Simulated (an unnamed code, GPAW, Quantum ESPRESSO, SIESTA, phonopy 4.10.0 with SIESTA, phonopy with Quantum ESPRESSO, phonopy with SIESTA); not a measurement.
# KAl3 (Pm-3m): zone-centre modes from displaced atoms, part 2 of 2

Aim: the zone-centre modes of KAl3 (Pm-3m) from the forces on displaced atoms, in more than one program.

Quantum ESPRESSO 7.5; DFT LDA, scalar-relativistic, plane waves, JTH PAW pseudopotentials (first level; the others are named where they enter).

So far. Step 2 (A probe with smearing): No gap opens on this mesh, so smearing is kept; the start stands at -5.5 GPa. Step 5 (Force constants by phonopy, Quantum ESPRESSO LDA (own …): The lowest optical mode at Γ lies at 33 cm⁻¹.

The structure was built from a prototype and need not be the compound's stable phase.

**7. Displaced cells, SIESTA LDA SZP (own cell)**

Level of this step: DFT LDA, numerical atomic orbitals (SZP), PseudoDojo norm-conserving pseudopotentials converted to PSML (SIESTA).

forces.py reads:

```python
import os
import numpy as np
from ase.io import read, write
from ase.units import Rydberg
from ase.calculators.siesta import Siesta
from ase.calculators.siesta.parameters import Species
from glob import glob

def calculator(label):
    return Siesta(label='siesta', directory=label, command='mpirun -n 4 siesta < PREFIX.fdf > PREFIX.out', xc='PW92', basis_set='SZP',
                  energy_shift=0.005 * Rydberg, mesh_cutoff=800 * Rydberg, spin='non-polarized', pseudo_path=os.path.abspath('pseudo'), symlink_pseudos=True,
                  species=[Species(symbol=e, basis_set='SZP', pseudopotential=e + '.psml') for e in ['K', 'Al']],
                  fdf_arguments={'kgrid.MonkhorstPack': ['10 0 0 0.0', '0 10 0 0.0', '0 0 10 0.0'], 'SCF.DM.Tolerance': 1e-6, 'MaxSCFIterations': 200, 'SCF.MustConverge': True,
                                 'ElectronicTemperature': '0.1 eV', 'SCF.Mixer.Weight': 0.2, 'SCF.Mixer.History': 8, 'Diag.ParallelOverK': True,
                                 'Grid.CellSampling': ['0.5 0.5 0.0', '0.5 0.0 0.5', '0.0 0.5 0.5']})

forces = []
for name in sorted(glob('POSCAR-*')):
    atoms = read(name, format='vasp')
    atoms.calc = calculator(name.replace('POSCAR', 'disp'))
    forces.append(atoms.get_forces())
    print(name, 'energy', round(atoms.get_potential_energy(), 6), 'eV  largest force', round(float(abs(forces[-1]).max()), 5), 'eV/A', flush=True)
np.save('forces.npy', np.array(forces))
```

POSCAR reads:

```
K  Al
 1.0000000000000000
     4.5731716999999996    0.0000000000000000    0.0000000000000000
     0.0000000000000000    4.5731716999999996    0.0000000000000000
     0.0000000000000000    0.0000000000000000    4.5731716999999996
 K   Al 
   1   3
Direct
  0.0000000000000000  0.0000000000000000  0.0000000000000000
  0.0000000000000000  0.5000000000000000  0.5000000000000000
  0.5000000000000000  0.0000000000000000  0.5000000000000000
  0.5000000000000000  0.5000000000000000  0.0000000000000000
```

displace.py reads:

```python
import phonopy
from phonopy.interface.calculator import read_crystal_structure, write_supercells_with_displacements

cell, info = read_crystal_structure('POSCAR', interface_mode='vasp')
ph = phonopy.Phonopy(cell, supercell_matrix=[1, 1, 1], primitive_matrix='P')
ph.generate_displacements(distance=0.03)
write_supercells_with_displacements('vasp', ph.supercell, ph.supercells_with_displacements)
ph.save('phonopy_disp.yaml')
print(len(ph.supercells_with_displacements), 'displaced supercells of', len(ph.supercell), 'atoms')
```

On the command line:

```bash
$ python displace.py
$ python forces.py
```

What it wrote:

```text
POSCAR-001 energy -1003.977703 eV  largest force 0.16081 eV/A
POSCAR-002 energy -1003.979586 eV  largest force 0.05775 eV/A
```

Numbers from this step:

- net force left over, by displaced cell: 6.00e-5, 1.00e-5 eV/Å

The largest force components lie between 0.058 and 0.16 eV/Å.

**8. From forces to phonons, SIESTA LDA SZP (own cell)**

phonons.py reads:

```python
import numpy as np
import phonopy

ph = phonopy.load('phonopy_disp.yaml', produce_fc=False, is_nac=False)
f = np.load('forces.npy')
ph.forces = f - f.mean(axis=1, keepdims=True)
ph.produce_force_constants()
ph.symmetrize_force_constants()
ph.run_qpoints([[0, 0, 0]])
print('THz', np.round(ph.qpoints.frequencies[0], 3))
ph.set_irreps([0, 0, 0], degeneracy_tolerance=0.05)
ph.show_irreps()
```

On the command line:

```bash
$ python phonons.py
```

What it wrote:

```text
THz [-1.46  -1.46  -1.46  -0.    -0.     0.     4.754  4.754  4.754  7.63
  7.63   7.63 ]

-------------------------------
  Irreducible representations
-------------------------------
q-point: [0. 0. 0.]
Point group: m-3m
Point group at q-point: m-3m

Original rotation matrices:

     1         2         3         4         5         6
 --------  --------  --------  --------  --------  --------
  1  0  0  -1  0  0   0 -1  0   0  1  0  -1  0  0   1  0  0
  0  1  0   0 -1  0   1  0  0  -1  0  0   0 -1  0   0  1  0
  0  0  1   0  0 -1   0  0  1   0  0 -1   0  0  1   0  0 -1

     7         8         9        10        11        12
 --------  --------  --------  --------  --------  --------
  0  1  0   0 -1  0   1  0  0  -1  0  0   0 -1  0   0  1  0
 -1  0  0   1  0  0   0 -1  0   0  1  0  -1  0  0   1  0  0
  0  0  1   0  0 -1   0  0 -1   0  0  1   0  0 -1   0  0  1

    13        14        15        16        17        18
 --------  --------  --------  --------  --------  --------
 -1  0  0   1  0  0   0  1  0   0 -1  0   0  0  1   0  0 -1
  0  1  0   0 -1  0   1  0  0  -1  0  0   1  0  0  -1  0  0
  0  0 -1   0  0  1   0  0 -1   0  0  1   0  1  0   0 -1  0

    19        20        21        22        23        24
 --------  --------  --------  --------  --------  --------
  0  0  1   0  0 -1   0  0  1   0  0 -1   0  0  1   0  0 -1
  0 -1  0   0  1  0  -1  0  0   1  0  0   0  1  0   0 -1  0
  1  0  0  -1  0  0   0 -1  0   0  1  0  -1  0  0   1  0  0

    25        26        27        28        29        30
 --------  --------  --------  --------  --------  --------
  0  0 -1   0  0  1   0  0 -1   0  0  1   0  0 -1   0  0  1
  1  0  0  -1  0  0   0 -1  0   0  1  0  -1  0  0   1  0  0
  0 -1  0   0  1  0  -1  0  0   1  0  0   0  1  0   0 -1  0

    31        32        33        34        35        36
 --------  --------  --------  --------  --------  --------
  0  0 -1   0  0  1   0  1  0   0 -1  0   1  0  0  -1  0  0
[...]
37        38        39        40        41        42
 --------  --------  --------  --------  --------  --------
[...]
43        44        45        46        47        48
 --------  --------  --------  --------  --------  --------
[...]
Transformation matrix:

 1.000  0.000  0.000
 0.000  1.000  0.000
 0.000  0.000  1.000

Rotation matrices after transformation matrix:

     E         i        C4        S4       C4^2       sgh
 --------  --------  --------  --------  --------  --------
[...]
C4        S4       C4^2       sgh       C2        sgd
 --------  --------  --------  --------  --------  --------
[...]
C4^2       sgh       C2        sgd       C3        S6
 --------  --------  --------  --------  --------  --------
[...]
C2        sgd       C3        S6        C4        S4
 --------  --------  --------  --------  --------  --------
[...]
C3        S6        C2        sgd       C3        S6
 --------  --------  --------  --------  --------  --------
[...]
C4        S4        C3        S6        C4        S4
 --------  --------  --------  --------  --------  --------
[...]
0  1  0   0 -1  0   0  0  1   0  0 -1   0  0  1   0  0 -1
  1  0  0  -1  0  0   1  0  0  -1  0  0   0 -1  0   0  1  0

    C3        S6        C2        sgd       C3        S6
 --------  --------  --------  --------  --------  --------
  0 -1  0   0  1  0  -1  0  0   1  0  0   0 -1  0   0  1  0
  0  0  1   0  0 -1   0  0  1   0  0 -1   0  0 -1   0  0  1
 -1  0  0   1  0  0   0  1  0   0 -1  0   1  0  0  -1  0  0

    C2        sgd       C3        S6        C4        S4
 --------  --------  --------  --------  --------  --------
 -1  0  0   1  0  0   0  1  0   0 -1  0   1  0  0  -1  0  0
  0  0 -1   0  0  1   0  0 -1   0  0  1   0  0 -1   0  0  1
  0 -1  0   0  1  0  -1  0  0   1  0  0   0  1  0   0 -1  0

Character table:

  1 (  -1.460): T1u
    ( 3,   0.0) ( 3, 180.0) ( 1,   0.0) ( 1, 180.0) ( 1, 180.0) ( 1,   0.0)
    ( 1,   0.0) ( 1, 180.0) ( 1, 180.0) ( 1,   0.0) ( 1, 180.0) ( 1,   0.0)
    ( 1, 180.0) ( 1,   0.0) ( 1, 180.0) ( 1,   0.0) ( 0,   0.0) ( 0,   0.0)
    ( 1, 180.0) ( 1,   0.0) ( 0,   0.0) ( 0,   0.0) ( 1,   0.0) ( 1, 180.0)
    ( 0,   0.0) ( 0,   0.0) ( 1, 180.0) ( 1,   0.0) ( 0,   0.0) ( 0,   0.0)
    ( 1,   0.0) ( 1, 180.0) ( 0,   0.0) ( 0,   0.0) ( 1,   0.0) ( 1, 180.0)
    ( 0,   0.0) ( 0,   0.0) ( 1, 180.0) ( 1,   0.0) ( 0,   0.0) ( 0,   0.0)
    ( 1, 180.0) ( 1,   0.0) ( 0,   0.0) ( 0,   0.0) ( 1,   0.0) ( 1, 180.0)

  4 (  -0.000): T1u
    ( 3,   0.0) ( 3, 180.0) ( 1,   0.0) ( 1, 180.0) ( 1, 180.0) ( 1,   0.0)
    ( 1,   0.0) ( 1, 180.0) ( 1, 180.0) ( 1,   0.0) ( 1, 180.0) ( 1,   0.0)
    ( 1, 180.0) ( 1,   0.0) ( 1, 180.0) ( 1,   0.0) ( 0,   0.0) ( 0,   0.0)
    ( 1, 180.0) ( 1,   0.0) ( 0,   0.0) ( 0,   0.0) ( 1,   0.0) ( 1, 180.0)
    ( 0,   0.0) ( 0,   0.0) ( 1, 180.0) ( 1,   0.0) ( 0,   0.0) ( 0,   0.0)
    ( 1,   0.0) ( 1, 180.0) ( 0,   0.0) ( 0,   0.0) ( 1,   0.0) ( 1, 180.0)
    ( 0,   0.0) ( 0,   0.0) ( 1, 180.0) ( 1,   0.0) ( 0,   0.0) ( 0,   0.0)
    ( 1, 180.0) ( 1,   0.0) ( 0,   0.0) ( 0,   0.0) ( 1,   0.0) ( 1, 180.0)

  7 (   4.754): T2u
[...]
10 (   7.630): T1u
    ( 3,   0.0) ( 3, 180.0) ( 1,   0.0) ( 1, 180.0) ( 1, 180.0) ( 1,   0.0)
    ( 1,   0.0) ( 1, 180.0) ( 1, 180.0) ( 1,   0.0) ( 1, 180.0) ( 1,   0.0)
    ( 1, 180.0) ( 1,   0.0) ( 1, 180.0) ( 1,   0.0) ( 0,   0.0) ( 0,   0.0)
    ( 1, 180.0) ( 1,   0.0) ( 0,   0.0) ( 0,   0.0) ( 1,   0.0) ( 1, 180.0)
    ( 0,   0.0) ( 0,   0.0) ( 1, 180.0) ( 1,   0.0) ( 0,   0.0) ( 0,   0.0)
    ( 1,   0.0) ( 1, 180.0) ( 0,   0.0) ( 0,   0.0) ( 1,   0.0) ( 1, 180.0)
    ( 0,   0.0) ( 0,   0.0) ( 1, 180.0) ( 1,   0.0) ( 0,   0.0) ( 0,   0.0)
    ( 1, 180.0) ( 1,   0.0) ( 0,   0.0) ( 0,   0.0) ( 1,   0.0) ( 1, 180.0)
```

Worked out from the results:

| Item | Value |
| --- | --- |
| highest optical zone-centre mode (no LO-TO term) | 254.5 cm⁻¹ |
| lowest optical zone-centre mode | -48.7 cm⁻¹ |

No LO-TO term; unit eigenvectors of the mass-weighted matrix. The modes at Γ (shares of kinetic energy by element, %) (negative means imaginary):

```
mode  frequency (cm⁻¹)  symmetry  K %  Al %
   1             -48.7       T1u   10    90
   2             -48.7       T1u   10    90
   3             -48.7       T1u   10    90
   4               0.0       T1u   33    67
   5               0.0       T1u   33    67
   6               0.0       T1u   33    67
   7             158.6       T2u    0   100
   8             158.6       T2u    0   100
   9             158.6       T2u    0   100
  10             254.5       T1u   58    42
  11             254.5       T1u   58    42
  12             254.5       T1u   58    42
```

Displacements in mode 3 (-48.7 cm⁻¹), the largest set to 1:
```
K1   0.01  0.04 -0.29
Al2 -0.04  0.04 -0.29
Al3  0.01 -0.14 -0.29
Al4  0.01  0.04  1.00
```

Displacements in mode 9 (158.6 cm⁻¹), the largest set to 1:
```
K1   0.00  0.00  0.00
Al2  0.00  0.27 -1.00
Al3  0.16  0.00  1.00
Al4 -0.16 -0.27  0.00
```

The highest optical mode goes from 258 cm⁻¹ in the first level to 255 cm⁻¹, in a cell 11.5 % larger, which alone would push it that way. An imaginary mode of 49i cm⁻¹ appears.

**9. The two compared: Quantum ESPRESSO LDA JTH PAW 40 (own cell) and SIESTA LDA SZP (own cell)**

Both runs label their modes, so like is set beside like.

Numbers from this step:

```yaml
root_mean_square_difference: 47.51 cm⁻¹
largest_difference: 81.94 cm⁻¹
```

Optical modes, paired by symmetry label. Frequencies side by side, by row:

```
q (reciprocal lattice)  mode  Quantum ESPRESSO LDA JTH PAW 40 (own cell) (cm⁻¹)  SIESTA LDA SZP (own cell) (cm⁻¹)
                 0 0 0     4                                              33.24                             -48.7
                 0 0 0     5                                              33.24                             -48.7
                 0 0 0     6                                              33.24                             -48.7
                 0 0 0     7                                              165.3                             158.6
                 0 0 0     8                                              165.3                             158.6
                 0 0 0     9                                              165.3                             158.6
                 0 0 0    10                                                258                             254.5
                 0 0 0    11                                                258                             254.5
                 0 0 0    12                                                258                             254.5
```

The largest difference on the solved modes is 81.9 cm⁻¹, 32 % of the first level's highest frequency, on a mode that goes from 33 to 49i cm⁻¹.

**10. Displaced cells, GPAW LDA dzp**

Atomic orbitals (dzp) on a grid make a smaller and less complete basis than plane waves.

This step: DFT LDA, scalar-relativistic, numerical atomic orbitals (dzp), GPAW PAW setups (GPAW 26.7.0).

forces.py reads:

```python
import os
import numpy as np
from ase.io import read, write
from gpaw import GPAW, FermiDirac
from glob import glob
from ase.parallel import parprint, world

def calculator(label):
    return GPAW(mode='lcao', basis='dzp', h=0.14, xc='LDA', kpts={'size': (10, 10, 10), 'gamma': True},
                occupations=FermiDirac(0.1), convergence={'density': 1e-7}, maxiter=200, txt=label + '.txt')

forces = []
for name in sorted(glob('POSCAR-*')):
    atoms = read(name, format='vasp')
    atoms.calc = calculator(name.replace('POSCAR', 'disp'))
    forces.append(atoms.get_forces())
    parprint(name, 'energy', round(atoms.get_potential_energy(), 6), 'eV  largest force', round(float(abs(forces[-1]).max()), 5), 'eV/A', flush=True)
if world.rank == 0:
    np.save('forces.npy', np.array(forces))
```

POSCAR reads:

```
K  Al
 1.0000000000000000
     4.4098975000000014    0.0000000000000000    0.0000000000000000
     0.0000000000000000    4.4098975000000014    0.0000000000000000
     0.0000000000000000    0.0000000000000000    4.4098975000000014
 K   Al 
   1   3
Direct
  0.0000000000000000  0.0000000000000000  0.0000000000000000
  0.0000000000000000  0.4999999999999999  0.4999999999999999
  0.4999999999999999  0.0000000000000000  0.4999999999999999
  0.4999999999999999  0.4999999999999999  0.0000000000000000
```

displace.py is that of step 7.

On the command line:

```bash
$ python displace.py
$ mpirun -n 4 gpaw python forces.py
```

What it wrote:

```text
POSCAR-001 energy -11.247888 eV  largest force 0.21324 eV/A
```

The run was cut off at its time limit.

The time allotted to this level ran out, so this level gives no phonons.

**11. The ladder**

Results are set side by side.

Optical modes at the zone centre, no LO-TO term. Levels:

```
                                     level  volume (Å³/atom)  highest (cm⁻¹)  median (cm⁻¹)  lowest optical (cm⁻¹)  imaginary modes
Quantum ESPRESSO LDA JTH PAW 40 (own cell)             21.44             258          165.3                   33.2                0
                 SIESTA LDA SZP (own cell)             23.91           254.5          158.6                  -48.7                3
```

The highest mode spans 254.5 to 258.0 cm⁻¹ over the rows.

**12. Results**

| Property | Result |
| --- | --- |
| space group after relaxation | Pm-3m |
| highest and lowest optical mode, Quantum ESPRESSO LDA JTH PAW 40 (own cell) | 258 and 33 cm⁻¹ |
| highest and lowest optical mode, SIESTA LDA SZP (own cell) | 254 and -49 cm⁻¹ |
| highest optical zone-centre mode (no LO-TO term) (first level) | 258.0 cm⁻¹ |

What this shows: With Quantum ESPRESSO LDA the optical modes of KAl3 at the zone centre run from 33 to 258 cm⁻¹, so it is stable at Γ. Each in its own relaxed cell, SIESTA LDA SZP misses Quantum ESPRESSO LDA JTH PAW 40 by 18 % of its highest frequency (root mean square). Imaginary modes count as negative numbers here; near zero a small change of the force constants moves a frequency far, so these shares overstate differences in soft modes and another measure could rank the levels otherwise. No phonons were obtained from GPAW LDA dzp. Only SIESTA LDA SZP (own cell) has imaginary modes at the zone centre. These are harmonic frequencies at zero temperature: anharmonic shifts and linewidths and thermal expansion are left out. In a metal the frequencies hang on the k mesh and the smearing, most of all near Kohn anomalies. The unnamed code's run uses PAW files made for PBE under another functional. The structure is a hypothetical one, built on a prototype. The electrons are smeared by 0.1 eV in the forces, which acts like an electron temperature; in a metal or semimetal, modes can move by several per cent with it and with the k mesh.

[Host names and launcher messages were left out of these logs when they were recorded.]

[Logs are printed without paths, hosts, clocks, repeated set-up lines and the standing remarks that a program may print on its own settings, such as how far it seeks lower states.]

[Hosts, paths, dates, database ids (printed as entryN), source tags and the programs' standing remarks are cut or masked in the printed files.]
